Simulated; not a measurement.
# Is Rh-Pt-Pt-Rh stack of (111) layers a stable metal?

Question: is the lattice of Rh-Pt-Pt-Rh stack of (111) layers stable, and if so, what are its coupling constant and resistivity?

Program: an electronic-structure code. Level of theory: DFT LDA, scalar-relativistic, plane waves, PAW; PAW set soft_1. Results are calculated unless marked as measured.

## 1. Starting point

The cell holds 4 atoms: 2 Rh and 2 Pt. Its edges and angles: a = 2.772 Å, b = 2.772 Å, c = 17.790 Å, α = 90.0°, β = 90.0°, γ = 120.0°. Vacuum lies along c.

## 2. Rough relaxation

Large forces or a large pressure at the start call for a first relaxation with loose thresholds.

input.yaml

```yaml
crystal:
  lattice:
    - [2.77186, 0.0, 0.0]
    - [-1.38593, 2.4005, 0.0]
    - [0.0, 0.0, 17.78964]
  atoms:
    - { symbol: Rh, position: [0.0, 0.0, 0.30916872] }
    - { symbol: Pt, position: [0.33333333, 0.66666667, 0.43638957] }
    - { symbol: Pt, position: [0.66666667, 0.33333333, 0.56361043] }
    - { symbol: Rh, position: [0.0, 0.0, 0.69083128] }
  periodic: [true, true, false]
kpoints:
  mp_grid: { grid: [9, 9, 1] }
hamiltonian:
  xc: lda
  pseudopotentials: { kind: paw, paw: { folder: soft_1 }, xc_functional: pbe }
scf:
  occupations: { method: gaussian, width: 0.1 }
output:
  forces: true
  stress: true
  eigenvalues: true
relax:
  adjacent_minimum: "off"
  f_tol: 0.05
  max_steps: 80
  cell: { stress_2d_tol: 0.02 }
```

Launch:

```
> dft run input.yaml --threads 4 --pin off --max-ram 12288MiB --backend cpu --events-out ev --progress --plain --runs-dir out
```

Numbers of over 12 decimals in the logs are rounded to 6 here.

What it wrote:

```text
Warning: crystal.periodic: the lattice vector that does not repeat stood 0.000° off the slab's normal, 17.790 Å along it as the deck builds it. The run solves the slab on a vector along the normal, 37.379 Å long, with every atom where it was (on the deck's vector they left 11.00 Å outside them, and the widest stretch free of ions among them is 2.26 Å). A fractional position that the run reports is one of the run's ce [...]
The last accepted step is kept in <dir> (removed where the run ends without a failure and the disk answers)
crystal.periodic: the lattice vector that does not repeat stood 0.000° off the slab's normal, 17.790 Å along it as the deck builds it. The run solves the slab on a vector along the normal, 37.379 Å long, with every atom where it was (on the deck's vector they left 11.00 Å outside them, and the widest stretch free of ions among them is 2.26 Å). A fractional position that the run reports is one of the run's cell, which [...]
Engine: dft, aarch64-unknown-linux-gnu
Pseudopotentials: kind: paw
Pseudopotential: Rh, paw, valence charge 17, recommended cutoff 420 eV (normal), soft_1/Rh.paw
Pseudopotential: Pt, paw, valence charge 18, recommended cutoff 420 eV (normal), soft_1/Pt.paw
Functional definition: SPW92
  exchange = slater_x
  correlation = pw_c
Crystal: 4 atoms, lattice volume = 248.716 Å³
Basis set: ecut = 420 eV, 4889 PW (Γ)
Bands: 42, of which v1, the nominal top of the filled ones, is band 35 counted from 1 (34 counted from 0)
Symmetry: 12 space group operations
Space group: P-3m1 (ITA 164), of the structure as read, at distance tolerance 6.3e-5 Å
k-points: 12 of 81
Non-local potential: Rh, projectors of the file, l = 0: 3, l = 1: 2, l = 2: 2, l = 3: 1
Non-local potential: Pt, projectors of the file, l = 0: 3, l = 1: 2, l = 2: 2, l = 3: 1
PAW form: soft (Blöchl's): semilocal exchange-correlation on the pseudo side does not see the compensation charge
PAW frozen core: Rh, regenerated for the run's functional, and the local potential with it (the file was generated under x = pbe(κ = 0.804, μ = 0.219515), c = pbe(β = 0.066725))
PAW frozen core: Pt, regenerated for the run's functional, and the local potential with it (the file was generated under x = pbe(κ = 0.804, μ = 0.219515), c = pbe(β = 0.066725))
PAW one-centre angular grid: Rh, 590 points (default); XC on 64 Gauss nodes
PAW one-centre angular grid: Pt, 590 points (default); XC on 64 Gauss nodes
Initial density: superposition of atomic densities (neutral atoms: chi_scale 0, normalization atom)
Initial wavefunctions: pseudopotential atomic-orbital guess
Functional: x = slater, c = lda
SCF iter   1: F=—  HF=-37049.821467 eV  |F-HF|=—  |Δ(HF+E_count)|=         —  Δρ=6.01e-2  dr2=2.66e1  ethr=3.10e-3  ⟨swp⟩=16.1  Hψ=3779  notcnv=0
preconditioner: auto → LDOS  [metal: Δε(μ)=0.033 eV  Ē_g=6.236 eV  σ=0.100 eV  W_gap=0.18  n_scr=26 (ndim 8)  ℏωp=14.5 eV  f_vac=0.711  D(μ)=5.71/eV (n_scr^D=24)  β→1.0]
SCF iter   2: F=—  HF=-37049.986268 eV  |F-HF|=—  |Δ(HF+E_count)|=   1.65e-1  Δρ=5.85e-2  dr2=9.45e0  ethr=3.10e-3  ⟨swp⟩=4.3  Hψ=1613  notcnv=0  defer=11
SCF iter   3: F=—  HF=-37047.233382 eV  |F-HF|=—  |Δ(HF+E_count)|=    2.75e0  Δρ=1.01e-2  dr2=7.69e-1  ethr=3.10e-3  ⟨swp⟩=3.2  Hψ=1320  notcnv=0  defer=11
SCF iter   4: F=—  HF=-37047.242333 eV  |F-HF|=—  |Δ(HF+E_count)|=   8.95e-3  Δρ=5.94e-3  dr2=1.18e-1  ethr=1.10e-3  ⟨swp⟩=2.8  Hψ=1108  notcnv=0  defer=11
SCF iter   5: F=—  HF=-37047.212635 eV  |F-HF|=—  |Δ(HF+E_count)|=   2.97e-2  Δρ=1.83e-3  dr2=6.42e-3  ethr=1.69e-4  ⟨swp⟩=3.7  Hψ=1258  notcnv=0  defer=11
SCF iter   6: F=—  HF=-37047.212062 eV  |F-HF|=—  |Δ(HF+E_count)|=   5.73e-4  Δρ=9.01e-4  dr2=3.14e-3  ethr=9.17e-6  ⟨swp⟩=3.5  Hψ=1206  notcnv=0  defer=11
SCF iter   7: F=—  HF=-37047.211908 eV  |F-HF|=—  |Δ(HF+E_count)|=   1.54e-4  Δρ=2.70e-4  dr2=3.73e-4  ethr=4.48e-6  ⟨swp⟩=1.5  Hψ=540  notcnv=0  defer=11
SCF iter   8: F=—  HF=-37047.211947 eV  |F-HF|=—  |Δ(HF+E_count)|=   3.93e-5  Δρ=8.98e-5  dr2=1.18e-5  ethr=5.32e-7  ⟨swp⟩=3.1  Hψ=999  notcnv=0  defer=11
SCF iter   9: F=—  HF=-37047.211916 eV  |F-HF|=—  |Δ(HF+E_count)|=   3.12e-5  Δρ=3.40e-5  dr2=3.55e-6  ethr=1.68e-8  ⟨swp⟩=3.2  Hψ=1149  notcnv=0  defer=11
SCF iter  10: F=—  HF=-37047.211918 eV  |F-HF|=—  |Δ(HF+E_count)|=   2.25e-6  Δρ=9.12e-6  dr2=1.93e-7  ethr=5.06e-9  ⟨swp⟩=2.3  Hψ=669  notcnv=0  defer=11
SCF iter  11: F=-37047.211919 eV  HF=-37047.211919 eV  |F-HF|=6.63e-9  |Δ(HF+E_count)|=   3.55e-7  Δρ=2.73e-6  dr2=3.21e-8  ethr=1.43e-10  ⟨swp⟩=19.4  Hψ=3283  notcnv=0
SCF 1 converged in 11 iterations: F = -37047.211919 eV  dr2 = 3.21e-8
  greatest PAW one-centre occupation: 1.000 electrons in one spin orbital (limit 2), on the Pt atom at site 2 (counted from 0), in its partial waves of l = 0
relax step   1: F+E_penalty+E_count = -37047.21191881 eV  Δ(F+E_penalty+E_count) = +0.000e0 eV  max|allowed force component| = 9.766e-1 eV/Å  Δτ_max = 0.0000 Å  P = -22.132 N/m  Ω = 248.716 Å³  fix = [c, alpha, beta]  reactions: c -0.000 N/m  (11 SCF iters, dr2 threshold 1.00e-7 eV, accepted)
Crystal: 4 atoms, lattice volume = 225.080 Å³
Basis set: ecut = 420 eV, 4523 PW (Γ)
Initial density: handed on by an earlier stage of this run
Initial wavefunctions: those handed on with the density
iter 1 solved again at ethr=9.57e-4 eV; its pass at ethr=3.10e-3 eV (dr2=6.70e-1 eV) is discarded
SCF iter   1: F=—  HF=-37047.463337 eV  |F-HF|=—  |Δ(HF+E_count)|=         —  Δρ=1.14e-2  dr2=6.88e-1  ethr=9.57e-4  ⟨swp⟩=2.4  Hψ=4118  notcnv=0
preconditioner: auto → LDOS  [metal: Δε(μ)=0.039 eV  Ē_g=7.337 eV  σ=0.100 eV  W_gap=0.22  n_scr=26 (ndim 8)  ℏωp=15.3 eV  f_vac=0.724  D(μ)=9.09/eV (n_scr^D=32)  β→1.0]
SCF iter   2: F=—  HF=-37047.461003 eV  |F-HF|=—  |Δ(HF+E_count)|=   2.33e-3  Δρ=8.08e-3  dr2=1.69e-1  ethr=9.57e-4  ⟨swp⟩=3.4  Hψ=1066  notcnv=0
SCF iter   3: F=—  HF=-37047.423957 eV  |F-HF|=—  |Δ(HF+E_count)|=   3.70e-2  Δρ=2.15e-3  dr2=9.46e-2  ethr=2.42e-4  ⟨swp⟩=3.8  Hψ=1245  notcnv=0  defer=2
SCF iter   4: F=—  HF=-37047.418914 eV  |F-HF|=—  |Δ(HF+E_count)|=   5.04e-3  Δρ=1.51e-3  dr2=2.64e-2  ethr=1.35e-4  ⟨swp⟩=3.0  Hψ=912  notcnv=0  defer=2
SCF iter   5: F=—  HF=-37047.417039 eV  |F-HF|=—  |Δ(HF+E_count)|=   1.87e-3  Δρ=5.87e-4  dr2=3.87e-3  ethr=3.77e-5  ⟨swp⟩=3.4  Hψ=951  notcnv=0  defer=2
SCF iter   6: F=—  HF=-37047.416950 eV  |F-HF|=—  |Δ(HF+E_count)|=   8.93e-5  Δρ=1.49e-4  dr2=2.00e-4  ethr=5.53e-6  ⟨swp⟩=3.2  Hψ=925  notcnv=0  defer=2
SCF iter   7: F=—  HF=-37047.416897 eV  |F-HF|=—  |Δ(HF+E_count)|=   5.34e-5  Δρ=5.22e-5  dr2=4.80e-6  ethr=2.86e-7  ⟨swp⟩=3.7  Hψ=1106  notcnv=0  defer=2
[...]
SCF iter   6: F=—  HF=-37047.651331 eV  |F-HF|=—  |Δ(HF+E_count)|=   4.54e-6  Δρ=1.15e-4  dr2=1.04e-4  ethr=7.09e-7  ⟨swp⟩=3.4  Hψ=952  notcnv=0  defer=2
SCF iter   7: F=—  HF=-37047.651289 eV  |F-HF|=—  |Δ(HF+E_count)|=   4.18e-5  Δρ=5.94e-5  dr2=7.37e-6  ethr=1.49e-7  ⟨swp⟩=2.2  Hψ=745  notcnv=0  defer=2
SCF iter   8: F=—  HF=-37047.651290 eV  |F-HF|=—  |Δ(HF+E_count)|=   1.26e-6  Δρ=3.99e-5  dr2=3.20e-6  ethr=1.05e-8  ⟨swp⟩=3.1  Hψ=1071  notcnv=0  defer=2
SCF iter   9: F=-37047.651290 eV  HF=-37047.651290 eV  |F-HF|=2.69e-7  |Δ(HF+E_count)|=   4.76e-7  Δρ=8.25e-6  dr2=3.14e-7  ethr=5.71e-10  ⟨swp⟩=13.5  Hψ=3549  notcnv=0
SCF 3 converged in 9 iterations: F = -37047.651290 eV  dr2 = 3.14e-7
relax step   3: F+E_penalty+E_count = -37047.65128965 eV  Δ(F+E_penalty+E_count) = -2.344e-1 eV  max|allowed force component| = 1.579e-1 eV/Å  Δτ_max = 0.1300 Å  P = -5.232 N/m  Ω = 232.893 Å³  energy of the carried Pulay correction = +1.311e-3 eV  fix = [c, alpha, beta]  reactions: c -0.000 N/m  (9 SCF iters, dr2 threshold 4.00e-7 eV, accepted)
[...]
relax step   4: F+E_penalty+E_count = -37047.67614130 eV  Δ(F+E_penalty+E_count) = -2.485e-2 eV  max|allowed force component| = 7.223e-2 eV/Å  Δτ_max = 0.0226 Å  P = -2.067 N/m  Ω = 229.615 Å³  energy of the carried Pulay correction = +1.593e-3 eV  fix = [c, alpha, beta]  reactions: c -0.000 N/m  (7 SCF iters, dr2 threshold 4.00e-7 eV, accepted)
[...]
relax step   5: F+E_penalty+E_count = -37047.68671026 eV  Δ(F+E_penalty+E_count) = -1.057e-2 eV  max|allowed force component| = 6.838e-3 eV/Å  Δτ_max = 0.0540 Å  P = +0.509 N/m  Ω = 226.196 Å³  energy of the carried Pulay correction = +1.892e-3 eV  fix = [c, alpha, beta]  reactions: c +0.000 N/m  (8 SCF iters, dr2 threshold 4.00e-7 eV, accepted)
[...]
relax step   6: F+E_penalty+E_count = -37047.68691898 eV  Δ(F+E_penalty+E_count) = -2.087e-4 eV  max|allowed force component| = 6.291e-3 eV/Å  Δτ_max = 0.0057 Å  P = -0.018 N/m  Ω = 226.676 Å³  energy of the carried Pulay correction = +1.849e-3 eV  fix = [c, alpha, beta]  reactions: c -0.000 N/m  (7 SCF iters, dr2 threshold 2.30e-7 eV, accepted)
Initial wavefunctions: pseudopotential atomic-orbital guess (no wavefunctions were taken with the density)
iter 1 solved again at ethr=1.36e-6 eV; its pass at ethr=3.10e-3 eV (dr2=9.55e-4 eV) is discarded
SCF iter   1: F=—  HF=-37047.684722 eV  |F-HF|=—  |Δ(HF+E_count)|=         —  Δρ=1.09e-4  dr2=3.84e-6  ethr=1.36e-6  ⟨swp⟩=6.0  Hψ=6005  notcnv=0
eigensolver tolerance schedule: the retry pair's looser diagonalisation over-reported the residual by 247.32 of it (diagonalisation noise at 0.12 of the residual, at the tolerance the schedule requests for it); recorded, not acted on — ethr = c·dr2/N_el stays at c = 1.0e-1
preconditioner: auto → LDOS  [metal: Δε(μ)=0.027 eV  Ē_g=6.917 eV  σ=0.100 eV  W_gap=0.15  n_scr=26 (ndim 8)  ℏωp=15.2 eV  f_vac=0.713  D(μ)=8.65/eV (n_scr^D=30)  β→1.0]
SCF iter   2: F=—  HF=-37047.684672 eV  |F-HF|=—  |Δ(HF+E_count)|=   5.03e-5  Δρ=3.21e-5  dr2=1.90e-6  ethr=5.49e-9  ⟨swp⟩=4.9  Hψ=1692  notcnv=0
SCF iter   3: F=—  HF=-37047.684672 eV  |F-HF|=—  |Δ(HF+E_count)|=   4.79e-7  Δρ=1.22e-5  dr2=3.29e-7  ethr=2.71e-9  ⟨swp⟩=3.0  Hψ=1165  notcnv=0
SCF iter   4: F=—  HF=-37047.684671 eV  |F-HF|=—  |Δ(HF+E_count)|=   7.20e-8  Δρ=2.98e-6  dr2=1.69e-8  ethr=4.70e-10  ⟨swp⟩=2.8  Hψ=1026  notcnv=0
SCF iter   5: F=—  HF=-37047.684671 eV  |F-HF|=—  |Δ(HF+E_count)|=   2.52e-9  Δρ=7.41e-7  dr2=8.30e-9  ethr=2.41e-11  ⟨swp⟩=3.9  Hψ=1342  notcnv=0
SCF iter   6: F=—  HF=-37047.684671 eV  |F-HF|=—  |Δ(HF+E_count)|=  8.73e-11  Δρ=4.98e-7  dr2=2.33e-9  ethr=1.19e-11  ⟨swp⟩=3.2  Hψ=835  notcnv=0
SCF iter   7: F=—  HF=-37047.684671 eV  |F-HF|=—  |Δ(HF+E_count)|=  3.42e-10  Δρ=1.88e-7  dr2=2.24e-10  ethr=3.32e-12  ⟨swp⟩=2.3  Hψ=773  notcnv=0
SCF iter   8: F=—  HF=-37047.684671 eV  |F-HF|=—  |Δ(HF+E_count)|=  1.16e-10  Δρ=8.08e-8  dr2=9.23e-12  ethr=1.00e-12  ⟨swp⟩=2.6  Hψ=737  notcnv=0
SCF iter   9: F=-37047.684671 eV  HF=-37047.684671 eV  |F-HF|=3.13e-10  |Δ(HF+E_count)|=  8.00e-11  Δρ=2.29e-8  dr2=1.29e-12  ethr=1.00e-12  ⟨swp⟩=16.9  Hψ=3939  notcnv=0
SCF 7 converged in 9 iterations: F = -37047.684671 eV  dr2 = 1.29e-12
relax step   7: F+E_penalty+E_count = -37047.68467146 eV  Δ(F+E_penalty+E_count) = +2.248e-3 eV  max|allowed force component| = 6.490e-3 eV/Å  Δτ_max = 0.0000 Å  P = +0.002 N/m  Ω = 226.676 Å³  fix = [c, alpha, beta]  reactions: c +0.000 N/m  stress off target by 1.88e-3 N/m on what of the cell is left free  SCF on the basis re-selected at this cell (its energy is not comparable with the rows above)  (9 SCF iters)
basis re-selected at this cell: Δ(F+E_penalty+E_count) = +2.248e-3 eV, ΔP = +0.020 N/m vs the last step (what re-selecting the basis moved, of the pressure what is left beyond the Pulay correction that the steps carried, after the strain that the cell walked since its last selection, with what the two solves' SCF thresholds leave and, on support functions, any second-order correction that the steps lacked; it is no measure of the basis error at this ecutwfc). The dense FFT grid was sized anew with the basis: this SCF ran on 18×18×250 points, the steps before it on 20×20×250, so part of this shift can come from that change (see relax.cell in the input reference). [rest of the remark cut]
SCF converged after 9 iterations
Free energy (F): -37047.684671 eV
Harris-Foulkes:  -37047.684671 eV  (|F-HF|=3.13e-10)
Internal energy: -37047.641390 eV  (E = F + TS)
E sigma→0 (E₀):  -37047.663031 eV
Entropy (-TS):   -0.043281 eV (-10.820 meV/atom)
Fermi energy:    -5.742500 eV
--- Per-component energies (eV) ---
  E_band       = -2435.716567
  E_kinetic    = 2270.799481
  E_local      = -472194.733360  (includes V_loc(G=0)·N_el)
  E_nonlocal   = 1033.600124
  E_hartree    = 234367.847780
  E_xc         = -862.758437
  E_vxc        = -1047.096891  (∫ρ·V_xc dr)
  E_paw        = -25375.557177  (= ΣΔE_a)
  E_vpaw       = -1233.983880  (= ΣTr[D̂ρ^β])
  E_aug_tail   = 0.002113  (compensation charges beyond the density's cutoff)
  E_ewald      = 223710.985307
  E_core_change = 2.172780  (= ΣΔE_core)
  E_smearing   = -0.043281  (= −TS)
  E_closure    = -0.000000  (closes the sum)
  Σ components = -37047.684671   (vs F -37047.684671, Δ=0.00e0)
--- Forces (eV/Å), atoms counted from 1 ---
  atom   1  Rh    -0.00000000    -0.00000000    -0.00212639
  atom   2  Pt     0.00000000    -0.00000000     0.00649009
  atom   3  Pt     0.00000000     0.00000000    -0.00649009
  atom   4  Rh     0.00000000     0.00000000     0.00212639
  max |Σ_I F_I| component: 8.10e-18 eV/Å
--- 2D stress c σ (N/m, compression-positive) ---
        0.001881       0.000000       0.000000
        0.000000       0.001881       0.000000
        0.000000       0.000000       0.000000
  P = ½ c Tr σ = 0.0019 N/m
--- Band table (eV; the first three rows and the last of 12) ---
  k-point 0: bands = [... 31 lower, -7.2677, -7.2677, -6.8193, -6.8193, -6.0301, -5.6959, -5.6959, -5.5018, ... 3 higher]
  k-point 1: bands = [... 31 lower, -7.4889, -7.3498, -6.9461, -6.8410, -6.7248, -6.2547, -5.7250, -5.5076, ... 3 higher]
  k-point 2: bands = [... 31 lower, -7.6191, -7.4733, -6.8827, -6.8286, -6.6720, -5.8162, -5.5326, -5.3991, ... 3 higher]
  k-point 11: bands = [... 31 lower, -7.3344, -6.0846, -6.0846, -6.0234, -5.7788, -0.1977, -0.1977, 1.0813, ... 3 higher]
--- Relaxed structure (6 steps of the walk, 6 accepted, 1 SCFs on fresh bases) ---
  F+E_penalty+E_count = -37047.68467146 eV   max|allowed force component| = 6.490e-3 eV/Å   (the final SCF, on the basis selected at the relaxed cell)
  cell:  # Å, volume = 226.6760 Å³
    - [2.646196, 0.0, 0]
    - [-1.323098, 2.291673, 0]
    - [0, 0, 37.379279]
  atoms:
    - { symbol: Rh, position: [-9.7840712201342e-19, 0, 0.146160] }
    - { symbol: Pt, position: [0.333333, 0.666667, 0.206052] }
    - { symbol: Pt, position: [0.666667, 0.333333, 0.269870] }
    - { symbol: Rh, position: [9.784071220134193e-19, 0, 0.329762] }
```

Elapsed: 20 s, on 4 threads of Arm Neoverse V1, shared host; peak memory 0.6 GiB; 75 s of CPU time.

Step by step:

```tsv
step	energy less that of the first step (eV)	largest force component (eV/Å)	volume (Å³)
1	0.0000	0.9766	248.72
2	-0.2050	1.5744	225.08
3	-0.4394	0.1579	232.89
4	-0.4642	0.0722	229.62
5	-0.4748	0.0068	226.20
6	-0.4750	0.0063	226.68
7*	-0.4728	0.0065	226.68
```

Relaxation steps marked * repeat the geometry before them on a plane-wave basis chosen anew for their cell, so energy and pressure can jump there.

The run keeps the 12 symmetry operations that it works with, so distortions that break them were not tested.

```tsv
cell as run	before	after	change
a (Å)	2.772	2.646	-4.5 %
b (Å)	2.772	2.646	-4.5 %
```

The atoms that moved most (Å, along periodic axes as changes of fractional coordinates times the final cell, across vacuum about the mean position):

```tsv
atom	dx	dy	dz	length
Pt3	0.000	0.000	0.061	0.061
Pt2	0.000	0.000	-0.061	0.061
Rh1	0.000	0.000	-0.037	0.037
Rh4	0.000	0.000	0.037	0.037
```

Final coordinates:

```xyz
4
Lattice="2.6462 0.0000 0.0000 -1.3231 2.2917 0.0000 0.0000 0.0000 37.3793" Properties=species:S:1:pos:R:3
Rh    0.0000    0.0000    5.4634
Pt    0.0000    1.5278    7.7021
Pt    1.3231    0.7639   10.0876
Rh    0.0000    0.0000   12.3263
```

Numbers from this step:

```
metallic on mesh  : yes
gap on the k-mesh : 0 eV
```

The relaxation ends with a largest force component of 0.0065 eV/Å.

## 3. Relaxation

Lattice constant and positions set the bands and the force constants, so the cell is relaxed first.

input.yaml, the sections that differ from step 2:

```yaml
crystal:
  lattice:
    - [2.6461960618, 0.0, 0.0]
    - [-1.3230980309, 2.2916730129, 0.0]
    - [0.0, 0.0, 37.3792790878]
  atoms:
    - { symbol: Rh, position: [0.0, 0.0, 0.1461600914] }
    - { symbol: Pt, position: [0.3333333333, 0.6666666667, 0.2060520522] }
    - { symbol: Pt, position: [0.6666666667, 0.3333333333, 0.2698704491] }
    - { symbol: Rh, position: [0.0, 0.0, 0.3297624099] }
  periodic: [true, true, false]
kpoints:
  mp_grid: { grid: [12, 12, 1] }
relax:
  adjacent_minimum: "off"
  f_tol: 0.005
  max_steps: 80
  cell: { stress_2d_tol: 0.02 }
# hamiltonian, scf, output: as in step 2
```

What it wrote:

```text
[the first part of the log is left out]
  E_aug_tail   = 0.002120  (compensation charges beyond the density's cutoff)
  E_ewald      = 223179.094943
  E_core_change = 2.172780  (= ΣΔE_core)
  E_smearing   = -0.055067  (= −TS)
  E_closure    = 0.000000  (closes the sum)
  Σ components = -37047.644895   (vs F -37047.644895, Δ=0.00e0)
--- Forces (eV/Å), atoms counted from 1 ---
  atom   1  Rh     0.00000000     0.00000000     0.00006695
  atom   2  Pt     0.00000000     0.00000000     0.00003248
[...]
P = ½ c Tr σ = -0.0029 N/m
--- Band table (eV; the first three rows and the last of 19) ---
[...]
--- Relaxed structure (5 steps of the walk, 5 accepted, 1 SCFs on fresh bases) ---
[...]
cell:  # Å, volume = 227.9946 Å³
    - [2.653881, 0.0, 0]
    - [-1.326941, 2.298329, 0]
    - [0, 0, 37.3792790878]
  atoms:
    - { symbol: Rh, position: [7.144653702516559e-19, 0, 0.146843] }
    - { symbol: Pt, position: [0.333333, 0.666667, 0.206391] }
    - { symbol: Pt, position: [0.666667, 0.333333, 0.269532] }
    - { symbol: Rh, position: [-7.144653702516563e-19, 0, 0.329079] }
```

It took 21 s on 4 threads; peak memory 0.65 GiB; 81 s of CPU time.

Step by step:

```tsv
step	energy less that of the first step (eV)	largest force component (eV/Å)	volume (Å³)
1	0.0000	0.0341	226.68
2	-0.0017	0.0427	227.57
3	-0.0016	0.0276	228.41
4	-0.0018	0.0134	227.97
5	-0.0019	0.0001	227.99
6	-0.0020	0.0001	227.99
```

The log counts 1 steps on a newly chosen plane-wave basis, not all of them marked here; energy and pressure can jump at such steps.

```tsv
cell as run	before	after	change
a (Å)	2.646	2.654	+0.3 %
b (Å)	2.646	2.654	+0.3 %
```

The atoms that moved most (Å, along periodic axes as changes of fractional coordinates times the final cell, across vacuum about the mean position):

```tsv
atom	dx	dy	dz	length
Rh1	0.000	0.000	0.026	0.026
Rh4	0.000	0.000	-0.026	0.026
Pt2	0.000	0.000	0.013	0.013
Pt3	0.000	0.000	-0.013	0.013
```

The relaxed structure:

```xyz
4
Lattice="2.6539 0.0000 0.0000 -1.3269 2.2983 0.0000 0.0000 0.0000 37.3793" Properties=species:S:1:pos:R:3
Rh    0.0000    0.0000    5.4889
Pt    0.0000    1.5322    7.7147
Pt    1.3269    0.7661   10.0749
Rh    0.0000    0.0000   12.3007
```

The relaxation ends with a largest force component of 6.7e-5 eV/Å.

(Part 1 of 3 ends here.)

[Logs are printed without paths, hosts, clocks, repeated set-up lines and the standing remarks that a program may print on its own settings, such as how far it seeks lower states.]

[Hosts, paths, dates, database ids (printed as entryN), source tags and the programs' standing remarks are cut or masked in the printed files.]
